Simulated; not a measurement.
# 1T-HfS2 bilayer (AA) in a perpendicular field, part 2 of 3

What dipole does a perpendicular field induce in the 1T-HfS2 bilayer (AA), and does the gap follow? A positive field points along +c.

Plane-wave DFT, PBE-D3(BJ), built-in PAW.

So far. Step 2 (Relaxing the slab): The lattice constant a goes from 3.640 to 3.612 Å.

## Step 3: Single point, field 0, start network

A sawtooth potential applies the field, turning back in the middle of the vacuum. With the dipole correction the typed value is the field outside the slab. The induced dipole is small, so the SCF threshold is tight.

The cell differs from the one that the last finished run ended in (c 49.824 → 26.709 Å).

input.yaml

```yaml
crystal:
  lattice:
    - [3.611783305, 0.0, 0.0]
    - [-1.8058916525, 3.1278960951, 0.0]
    - [0.0, 0.0, 26.709345082]
  atoms:
    - { symbol: S, position: [0.6666666667, 0.3333333333, 0.3369607144] }
    - { symbol: Hf, position: [0.0, 0.0, 0.3915492864] }
    - { symbol: S, position: [0.3333333333, 0.6666666667, 0.4460223095] }
    - { symbol: S, position: [0.6666666667, 0.3333333333, 0.5539776905] }
    - { symbol: Hf, position: [0.0, 0.0, 0.6084507136] }
    - { symbol: S, position: [0.3333333333, 0.6666666667, 0.6630392856] }
kpoints:
  mp_grid: { grid: [18, 18, 1] }
  band_path:
    path: [[0, 0, 0], [0.5, 0, 0], [0.33333333, 0.33333333, 0], [0, 0, 0]]
    npoints: 16
hamiltonian:
  xc: pbe
  dispersion: d3bj
scf:
  occupations: { method: fermi_dirac, width: 0.02585 }
  convergence: { dr2_threshold: 1.0e-10 }
efield:
  axis: 3
  dipole_correction: true
  ramp_position: 0.97
  ramp_width: 0.06
  amplitude: 0
output:
  dos: { projected: true, e_range: [-6, 5] }
  write_potential: true
  write_density: true
  volumetric_format: npy
  elf: true
```

The run is started by

```sh
> dft run input.yaml --threads 4 --pin off --max-ram 8192MiB --backend cpu --events-out ev --progress --plain --runs-dir out
```

Numbers of over 12 decimals in the logs are rounded to 6 here.

What it wrote:

```text
[...]
Crystal: 6 atoms, lattice volume = 301.743 Å³
Basis set: ecut = 420 eV, 5825 PW (Γ)
Bands: 46, of which v1, the nominal top of the filled ones, is band 38 counted from 1 (37 counted from 0)
Symmetry: 6 space group operations
k-points: 37 of 324 (time reversal used)
[...]
SCF iter   1: F=—  HF=-35062.033293 eV  |F-HF|=—  |Δ(HF+E_count)|=         —  Δρ=1.09e-3  dr2=9.95e-3  ethr=1.77e-3  p=0.000 e·Å  D=9.09e-14 V/Å  ΔV_dip=-0.00 eV  dr2_dipole=4.77e-9  V_vac-E_F(+/−)=5.70/5.70 eV  ⟨swp⟩=8.1  Hψ=7509  notcnv=0  defer=4
efield: sawtooth ramp at fractional position 0.9700 (set: `efield.ramp_position`, or a place that a band, a saddle search or an elastic batch's reference lends), width 0.0600; the density the first Hamiltonian is built on has a dipole p = 0.000 e·Å; the dipole correction subtracts the counter field D = 9.09e-14 V/Å, which shifts the + side's vacuum level by -0.00 eV against the − side's; the planar-averaged density in the ramp window peaks in size at 1.1e-5 e/Å³
[...]
SCF iter   2: F=—  HF=-35062.035391 eV  |F-HF|=—  |Δ(HF+E_count)|=   2.10e-3  Δρ=6.92e-4  dr2=3.54e-3  ethr=1.31e-5  p=-0.000 e·Å  D=-1.39e-5 V/Å  ΔV_dip=0.00 eV  dr2_dipole=1.36e-8  V_vac-E_F(+/−)=5.77/5.77 eV  ⟨swp⟩=2.6  Hψ=3599  notcnv=0  defer=82
[...]
SCF iter  12: F=-35062.035964 eV  HF=-35062.035964 eV  |F-HF|=2.18e-11  |Δ(HF+E_count)|=  7.28e-11  Δρ=3.92e-8  dr2=8.37e-12  ethr=1.00e-12  p=-0.000 e·Å  D=-2.22e-8 V/Å  ΔV_dip=0.00 eV  dr2_dipole=5.25e-14  V_vac-E_F(+/−)=5.76/5.76 eV  ⟨swp⟩=9.6  Hψ=4959  notcnv=0
SCF 1 converged in 12 iterations: F = -35062.035964 eV  dr2 = 8.37e-12
[...]
NSCF: frozen V_eff on 49 k-points
efield: sawtooth ramp at fractional position 0.9700 (kept from the solve that this one continues, or follows in the run), width 0.0600; the density the first Hamiltonian is built on has a dipole p = -0.000 e·Å; the dipole correction subtracts the counter field D = -2.22e-8 V/Å, which shifts the + side's vacuum level by +0.00 eV against the − side's; the planar-averaged density in the ramp window peaks in size at 2.8e-8 e/Å³
WARN: The output density's exchange-correlation potential varies sharply where the density is thin. Do not read a vacuum level from v_tot or v_xc, or from such a field of the output density. On a cell that repeats whose density bears no net charge and no dipole along the vacuum's axis use v_es (v_loc + v_h of the components); under efield.dipole_correction with no amplitude use v_es + v_field, which holds any externa [...]
SCF converged after 12 iterations
Free energy (F): -35062.035964 eV
[...]
Internal energy: -35062.035964 eV  (E = F + TS)
E sigma→0 (E₀):  -35062.035964 eV
Fermi energy:    1.024067 eV
Dipole field:    D = 0.000000 V/Å  (p = 0.000000 e·Å, saw-weighted, corrected)
Work function:   Φ+ = 5.7644 eV   Φ− = 5.7645 eV
Levels:          The Fermi level and band energies are counted from a zero that moves with the ramp; work functions are not
[...]
--- Band table (eV; the first three rows and the last of 37) ---
  k-point 0: bands = [... 34 lower, 0.3890, 0.3890, 0.4735, 0.4735, 2.4901, 2.4901, 2.5170, 2.5170, ... 4 higher]
  k-point 1: bands = [... 34 lower, 0.1907, 0.2352, 0.2871, 0.3797, 2.5137, 2.5456, 2.6101, 2.6394, ... 4 higher]
  k-point 2: bands = [... 34 lower, -0.3276, 0.0513, 0.1563, 0.2228, 2.4778, 2.5084, 2.9093, 2.9324, ... 4 higher]
  k-point 36: bands = [... 34 lower, -1.5624, -1.3713, -1.3713, -1.2396, 3.2210, 3.3285, 3.9428, 3.9428, ... 4 higher]
```

It took 29 s on 4 threads of Intel Xeon at 2.70GHz, shared host; peak memory 0.98 GiB.

Numbers from this step:

```yaml
gap_on_the_k_mesh: 1.127 eV
dipole_along_the_normal: 3.81e-7 e·Å
gap_along_the_path: 1.127 eV
smallest_direct_gap_along_the_path: 2.008 eV
ionisation_energy_upper_face: 6.315 eV
electron_affinity_upper_face: 5.188 eV
gap_the_smaller_of_path_and_mesh: 1.127 eV
```

Running mean over a fixed 2.5 Å (it still follows the layers) of the planar mean; the ramp of the sawtooth is left out. Table of electron's electrostatic potential energy less the Fermi level by z:

z (Å), electron's electrostatic potential energy less the Fermi level (eV) and a bar from the least value:
```
      3.5       5.76 ##############################
      4.0       5.76 ##############################
      4.5       5.76 ##############################
      5.0       5.76 ##############################
      5.5       5.76 ##############################
      6.0       5.74 ##############################
      6.5       5.66 ##############################
      7.0       5.27 #############################
      7.5       3.80 ##########################
      8.0       1.58 #####################
      8.5      -0.84 ################
      9.0      -3.64 ##########
      9.5      -6.48 ###
     10.0      -7.81 
     10.5      -8.02 
     11.0      -7.74 #
     11.5      -6.09 ####
     12.0      -3.21 ##########
     12.5      -0.65 ################
     13.0       1.00 ####################
     13.5       1.28 ####################
     14.0       0.17 ##################
     14.5      -2.03 #############
     15.0      -4.93 #######
     15.5      -7.29 ##
     16.0      -7.97 
     16.5      -7.95 
     17.0      -7.27 ##
     17.5      -4.90 #######
     18.0      -1.93 #############
     18.5       0.57 ###################
     19.0       2.92 ########################
     19.5       4.80 ############################
     20.0       5.57 ##############################
     20.5       5.72 ##############################
     21.0       5.76 ##############################
     21.5       5.76 ##############################
     22.0       5.76 ##############################
     22.5       5.76 ##############################
     23.0       5.76 ##############################
     23.5       5.76 ##############################
```

The density of states has structure finer than the step of the table below, so its rows give means over 0.25 eV, whole bins alone (the curve runs from -6 to 2.57 eV). Peaks (eV: height): -4.100: 17.4, -3.080: 23.7, -2.940: 17.2, -2.720: 15.9, -2.470: 6.92, -2.090: 8.77, -0.790: 7.56.

The density of states by energy, zero at the Fermi level of the run, which the smearing sets inside the gap; means over each step:

| energy (eV) | density of states (states/eV a cell) |
| --- | --- |
| -5.75 | 0 |
| -5.50 | 0.254 |
| -5.25 | 1.99 |
| -5.00 | 2.81 |
| -4.75 | 4.23 |
| -4.50 | 3.70 |
| -4.25 | 4.38 |
| -4.00 | 7.78 |
| -3.75 | 5.54 |
| -3.50 | 3.56 |
| -3.25 | 5.29 |
| -3.00 | 13.8 |
| -2.75 | 9.79 |
| -2.50 | 4.40 |
| -2.25 | 3.94 |
| -2.00 | 5.67 |
| -1.75 | 6.78 |
| -1.50 | 5.15 |
| -1.25 | 4.00 |
| -1.00 | 2.09 |
| -0.75 | 2.03 |
| -0.50 | 0.0605 |
| -0.25 | 0 |
| 0.00 | 0 |
| 0.25 | 0 |
| 0.50 | 0.101 |
| 0.75 | 1.93 |
| 1.00 | 2.39 |
| 1.25 | 2.79 |
| 1.50 | 4.50 |
| 1.75 | 3.20 |
| 2.00 | 2.89 |
| 2.25 | 2.45 |

Projected DOS per atom over height of the atomic layer and energy from the Fermi level. Layers: S Hf S S Hf S from below.

Values in states/eV, 22 rows by 6 columns, each cell a mean:
```
0.16 0.94 0.16 0.16 0.94 0.16
0.14 1.13 0.13 0.13 1.13 0.14
0.19 1.64 0.18 0.18 1.64 0.19
0.15 0.99 0.15 0.15 0.99 0.15
0.11 0.71 0.11 0.11 0.71 0.11
0.00 0.02 0.00 0.00 0.02 0.00
0.00 0.00 0.00 0.00 0.00 0.00
0.00 0.00 0.00 0.00 0.00 0.00
0.40 0.04 0.38 0.38 0.04 0.40
0.70 0.11 0.71 0.71 0.11 0.70
1.28 0.25 1.28 1.28 0.25 1.28
1.34 0.30 1.25 1.25 0.30 1.34
0.91 0.34 0.90 0.90 0.34 0.91
1.49 0.83 1.44 1.44 0.83 1.49
1.70 1.63 1.76 1.76 1.63 1.70
0.85 0.55 0.60 0.60 0.55 0.85
1.34 0.74 1.05 1.05 0.74 1.34
0.82 0.64 1.03 1.03 0.64 0.82
0.56 0.64 0.87 0.87 0.64 0.56
0.37 0.46 0.48 0.48 0.46 0.37
0.12 0.17 0.15 0.15 0.17 0.12
0.00 0.00 0.00 0.00 0.00 0.00
```
Columns: height of the atomic layer (Å) from 9 to 17.7 (not evenly spaced); rows upwards: energy from the Fermi level (eV) from -5.96 to 2.5.

The electronic bands at the labelled points (eV, zero at the Fermi level of the run, which the smearing sets inside the gap):

| point | band 35 | band 36 | band 37 | band 38 | band 39 | band 40 | band 41 | band 42 |
| --- | --- | --- | --- | --- | --- | --- | --- | --- |
| Γ | -0.64 | -0.64 | -0.55 | -0.55 | 1.47 | 1.47 | 1.49 | 1.49 |
| halfway | -1.55 | -1.43 | -1.33 | -0.98 | 1.03 | 1.07 | 2.75 | 2.79 |
| M | -2.20 | -1.72 | -1.61 | -1.56 | 0.58 | 0.65 | 3.60 | 3.61 |
| halfway | -2.65 | -2.41 | -2.10 | -1.83 | 1.41 | 1.55 | 3.34 | 3.36 |
| K | -2.59 | -2.40 | -2.40 | -2.26 | 2.20 | 2.30 | 2.92 | 2.92 |
| halfway | -2.19 | -2.16 | -1.27 | -1.14 | 1.73 | 1.85 | 1.99 | 2.17 |
| Γ | -0.64 | -0.64 | -0.55 | -0.55 | 1.47 | 1.47 | 1.49 | 1.49 |

ELF in the ca plane at fractional y = 0.000, with atoms of Hf within 0.2 Å of it. It is the smooth field of the valence electrons, not physical close to the nuclei.

Ten even steps from '0' (0.00) to '9' (0.83), each cell a mean:
```
00000000000000000000105999820100000001599972
00000000000000000123322677423320001332267742
00000000000000001357873211257752014786321125
00000000000000013589997422589973016899732258
00000000000000013689998423689984016999842368
00000000000000002478986211478873015888621147
00000000000000000235642343235641003564234323
00000000000000000011213899611210000121389961
00000000000000000000006999820000000001699982
```
Columns run along c (16.0 Å, from fractional 0.06 to 0.66 of the cell), rows up along a (3.6 Å). Atoms in or near the plane, at fractional coordinates: Hf at (0.39, 0.00), Hf at (0.61, 0.00).

Electrostatic potential energy in the ca plane at fractional y = 0.000, with atoms of Hf within 0.2 Å of it. With pseudopotentials it is smooth inside the atoms' cores, unlike the true potential.

Ten even steps from '0' (-39 eV) to '9' (7 eV), each cell a mean:
```
99999999999999999999873000158999999987300015
99999999999999999999986211478999999998621147
99999999999999999999988766788999999988876678
99999999999999999998888888888899999888888888
99999999999999999998888888888899999888888888
99999999999999999999888877888899999988887788
99999999999999999999987544688999999998754468
99999999999999999999874000268999999987400026
99999999999999999999872000058999999986200005
```
Columns run along c (16.0 Å, from fractional 0.06 to 0.66 of the cell; values clipped at the 3rd and 97th percentile), rows up along a (3.6 Å). Atoms in or near the plane, at fractional coordinates: Hf at (0.39, 0.00), Hf at (0.61, 0.00).

Valence density in the ca plane at fractional y = 0.000, with atoms of Hf within 0.2 Å of it. It is the smooth field of the valence electrons, not physical close to the nuclei.

Values in e/Å³, 5 rows by 16 columns, each cell a mean:
```
 0  0  0  0  0  0  0  0  7  7  0  0  0  0 10  4
 0  0  0  0  0  0  0  0  0  0  0  0  0  0  0  0
 0  0  0  0  0  0  0  0  0  0  0  0  0  0  0  0
 0  0  0  0  0  0  0  0  1  1  0  0  0  0  1  1
 0  0  0  0  0  0  0  0 11 10  0  0  0  0 15  6
```
Columns run along c (16.0 Å, from fractional 0.06 to 0.66 of the cell), rows up along a (3.6 Å). Atoms in or near the plane, at fractional coordinates: Hf at (0.39, 0.00), Hf at (0.61, 0.00).

The gap is 1.13 eV, with the valence edge 6.32 eV and the conduction edge 5.19 eV under the upper vacuum level. Spin-orbit coupling, left out in this run, matters for the bands of elements this heavy.

## Step 4: Atoms held, field 0.05 V/Å

Changes to input.yaml since step 3:

```diff
@@ -28,5 +28,4 @@
   ramp_width: 0.06
-  amplitude: 0
+  amplitude: 0.05
 output:
-  dos: { projected: true, e_range: [-6, 5] }
   write_potential: true
@@ -34,2 +33 @@
   volumetric_format: npy
-  elf: true
```

What it wrote:

```text
[...]
Crystal: 6 atoms, lattice volume = 301.743 Å³
Basis set: ecut = 420 eV, 5825 PW (Γ)
Bands: 46, of which v1, the nominal top of the filled ones, is band 38 counted from 1 (37 counted from 0)
Symmetry: 6 space group operations
k-points: 37 of 324 (time reversal used)
[...]
k-point 0: bands = [... 34 lower, 0.3814, 0.3814, 0.4809, 0.4809, 2.4742, 2.4742, 2.5328, 2.5328, ... 4 higher]
  k-point 1: bands = [... 34 lower, 0.1845, 0.2435, 0.2801, 0.3866, 2.4991, 2.5601, 2.5949, 2.6545, ... 4 higher]
  k-point 2: bands = [... 34 lower, -0.3234, 0.0450, 0.1624, 0.2236, 2.4628, 2.5232, 2.8923, 2.9492, ... 4 higher]
  k-point 36: bands = [... 34 lower, -1.5619, -1.3762, -1.3599, -1.2375, 3.2150, 3.3344, 3.9356, 3.9439, ... 4 higher]
[key lines of the parts left out:]
SCF converged after 15 iterations
Free energy (F): -35062.036704 eV
Fermi energy:    1.023807 eV
Dipole field:    D = 0.017751 V/Å  (p = 0.029601 e·Å, saw-weighted, corrected)
```

It took 27 s on 4 threads; peak memory 0.95 GiB; 1.7 min of CPU time.

The dipole is 0.0296 e·Å, and the gap 1.111 eV.

## Step 5: Single point, field -0.05 V/Å

Changes to input.yaml since step 4:

```diff
@@ -28,3 +28,3 @@
   ramp_width: 0.06
-  amplitude: 0.05
+  amplitude: -0.05
 output:
```

What it wrote:

```text
[...]
Crystal: 6 atoms, lattice volume = 301.743 Å³
Basis set: ecut = 420 eV, 5825 PW (Γ)
Bands: 46, of which v1, the nominal top of the filled ones, is band 38 counted from 1 (37 counted from 0)
Symmetry: 6 space group operations
k-points: 37 of 324 (time reversal used)
[...]
k-point 0: bands = [... 34 lower, 0.3814, 0.3814, 0.4809, 0.4809, 2.4742, 2.4742, 2.5328, 2.5328, ... 4 higher]
  k-point 1: bands = [... 34 lower, 0.1845, 0.2435, 0.2801, 0.3866, 2.4991, 2.5601, 2.5949, 2.6545, ... 4 higher]
  k-point 2: bands = [... 34 lower, -0.3234, 0.0450, 0.1624, 0.2236, 2.4628, 2.5232, 2.8923, 2.9492, ... 4 higher]
  k-point 36: bands = [... 34 lower, -1.5619, -1.3762, -1.3599, -1.2375, 3.2150, 3.3344, 3.9356, 3.9439, ... 4 higher]
[key lines of the parts left out:]
SCF converged after 14 iterations
Free energy (F): -35062.036704 eV
Fermi energy:    1.023808 eV
Dipole field:    D = -0.017751 V/Å  (p = -0.029601 e·Å, saw-weighted, corrected)
```

Elapsed: 26 s, on 4 threads; peak memory 0.95 GiB.

The dipole is -0.0296 e·Å, and the gap 1.111 eV.

## Step 6: Single point, field 0.1 V/Å

Changes to input.yaml since step 5:

```diff
@@ -26,5 +26,5 @@
   dipole_correction: true
-  ramp_position: 0.97
-  ramp_width: 0.06
-  amplitude: -0.05
+  ramp_position: 0.9532
+  ramp_width: 0.0936
+  amplitude: 0.1
 output:
```

What it wrote:

```text
[...]
Crystal: 6 atoms, lattice volume = 301.743 Å³
Basis set: ecut = 420 eV, 5825 PW (Γ)
Bands: 46, of which v1, the nominal top of the filled ones, is band 38 counted from 1 (37 counted from 0)
Symmetry: 6 space group operations
k-points: 37 of 324 (time reversal used)
[...]
k-point 0: bands = [... 34 lower, 0.3635, 0.3635, 0.4984, 0.4984, 2.4497, 2.4497, 2.5569, 2.5569, ... 4 higher]
  k-point 1: bands = [... 34 lower, 0.1736, 0.2613, 0.2631, 0.4031, 2.4750, 2.5705, 2.5838, 2.6785, ... 4 higher]
  k-point 2: bands = [... 34 lower, -0.3119, 0.0292, 0.1777, 0.2260, 2.4386, 2.5470, 2.8673, 2.9738, ... 4 higher]
  k-point 36: bands = [... 34 lower, -1.5650, -1.3750, -1.3428, -1.2315, 3.1997, 3.3492, 3.9233, 3.9385, ... 4 higher]
[key lines of the parts left out:]
SCF converged after 14 iterations
Free energy (F): -35062.038924 eV
Fermi energy:    1.023299 eV
Dipole field:    D = 0.035505 V/Å  (p = 0.059205 e·Å, saw-weighted, corrected)
```

Elapsed: 28 s, on 4 threads; peak memory 0.95 GiB.

The dipole is 0.0592 e·Å, and the gap 1.076 eV.

## Step 7: Atoms held, field -0.1 V/Å

Changes to input.yaml since step 6:

```diff
@@ -28,3 +28,3 @@
   ramp_width: 0.0936
-  amplitude: 0.1
+  amplitude: -0.1
 output:
```

What it wrote:

```text
[...]
Crystal: 6 atoms, lattice volume = 301.743 Å³
Basis set: ecut = 420 eV, 5825 PW (Γ)
Bands: 46, of which v1, the nominal top of the filled ones, is band 38 counted from 1 (37 counted from 0)
Symmetry: 6 space group operations
k-points: 37 of 324 (time reversal used)
[...]
k-point 0: bands = [... 34 lower, 0.3635, 0.3635, 0.4984, 0.4984, 2.4497, 2.4497, 2.5569, 2.5569, ... 4 higher]
  k-point 1: bands = [... 34 lower, 0.1736, 0.2613, 0.2631, 0.4031, 2.4750, 2.5705, 2.5838, 2.6785, ... 4 higher]
  k-point 2: bands = [... 34 lower, -0.3119, 0.0292, 0.1777, 0.2260, 2.4386, 2.5470, 2.8673, 2.9738, ... 4 higher]
  k-point 36: bands = [... 34 lower, -1.5650, -1.3750, -1.3428, -1.2315, 3.1997, 3.3492, 3.9233, 3.9385, ... 4 higher]
[key lines of the parts left out:]
SCF converged after 14 iterations
Free energy (F): -35062.038924 eV
Fermi energy:    1.023297 eV
Dipole field:    D = -0.035504 V/Å  (p = -0.059204 e·Å, saw-weighted, corrected)
```

Elapsed: 28 s, on 4 threads; peak memory 0.94 GiB.

The dipole is -0.0592 e·Å, and the gap 1.076 eV.

## Step 8: Atoms held, field 0.2 V/Å

Changes to input.yaml since step 7:

```diff
@@ -28,3 +28,3 @@
   ramp_width: 0.0936
-  amplitude: -0.1
+  amplitude: 0.2
 output:
```

What it wrote:

```text
[...]
Crystal: 6 atoms, lattice volume = 301.743 Å³
Basis set: ecut = 420 eV, 5825 PW (Γ)
Bands: 46, of which v1, the nominal top of the filled ones, is band 38 counted from 1 (37 counted from 0)
Symmetry: 6 space group operations
k-points: 37 of 324 (time reversal used)
[...]
k-point 0: bands = [... 34 lower, 0.3169, 0.3169, 0.5432, 0.5432, 2.3978, 2.3978, 2.6071, 2.6071, ... 4 higher]
  k-point 1: bands = [... 34 lower, 0.1592, 0.2175, 0.3047, 0.4469, 2.4235, 2.5188, 2.6336, 2.7285, ... 4 higher]
  k-point 2: bands = [... 34 lower, -0.2764, -0.0147, 0.2199, 0.2356, 2.3869, 2.5969, 2.8152, 3.0242, ... 4 higher]
  k-point 36: bands = [... 34 lower, -1.5833, -1.3597, -1.2973, -1.2095, 3.1567, 3.3905, 3.8888, 3.9117, ... 4 higher]
[key lines of the parts left out:]
SCF converged after 16 iterations
Free energy (F): -35062.047806 eV
Fermi energy:    1.022193 eV
Dipole field:    D = 0.071027 V/Å  (p = 0.118441 e·Å, saw-weighted, corrected)
```

Wall time 32 s (4 threads); peak memory 0.95 GiB; 2 min of CPU time.

The dipole is 0.118 e·Å, and the gap 0.984 eV.

## Step 9: Atoms held, field -0.2 V/Å

Changes to input.yaml since step 8:

```diff
@@ -28,3 +28,3 @@
   ramp_width: 0.0936
-  amplitude: 0.2
+  amplitude: -0.2
 output:
```

What it wrote:

```text
[...]
Crystal: 6 atoms, lattice volume = 301.743 Å³
Basis set: ecut = 420 eV, 5825 PW (Γ)
Bands: 46, of which v1, the nominal top of the filled ones, is band 38 counted from 1 (37 counted from 0)
Symmetry: 6 space group operations
k-points: 37 of 324 (time reversal used)
[...]
k-point 0: bands = [... 34 lower, 0.3169, 0.3169, 0.5432, 0.5432, 2.3978, 2.3978, 2.6071, 2.6071, ... 4 higher]
  k-point 1: bands = [... 34 lower, 0.1592, 0.2175, 0.3047, 0.4469, 2.4235, 2.5188, 2.6336, 2.7285, ... 4 higher]
  k-point 2: bands = [... 34 lower, -0.2764, -0.0147, 0.2199, 0.2356, 2.3869, 2.5969, 2.8152, 3.0242, ... 4 higher]
  k-point 36: bands = [... 34 lower, -1.5833, -1.3597, -1.2973, -1.2095, 3.1567, 3.3905, 3.8888, 3.9117, ... 4 higher]
[key lines of the parts left out:]
SCF converged after 16 iterations
Free energy (F): -35062.047806 eV
Fermi energy:    1.022194 eV
Dipole field:    D = -0.071027 V/Å  (p = -0.118441 e·Å, saw-weighted, corrected)
```

It took 30 s on 4 threads; peak memory 0.95 GiB; 1.9 min of CPU time.

The dipole is -0.118 e·Å, and the gap 0.984 eV.

(Continued in part 3 of 3.)

[Logs are printed without paths, hosts, clocks, repeated set-up lines and the standing remarks that a program may print on its own settings, such as how far it seeks lower states.]

[Hosts, paths, dates, database ids (printed as entryN), source tags and the programs' standing remarks are cut or masked in the printed files.]

[Maps of the electrostatic potential energy from the program leave out the sawtooth potential of an applied field or a dipole correction, so their vacuum need not be flat; planar profiles and work functions include it.]

[The density of states shown here was stored with 400 of the rows of the run's finer table, so its peaks can read low, often by over a quarter, or be missed, and its means over a window can be off by a tenth or more.]
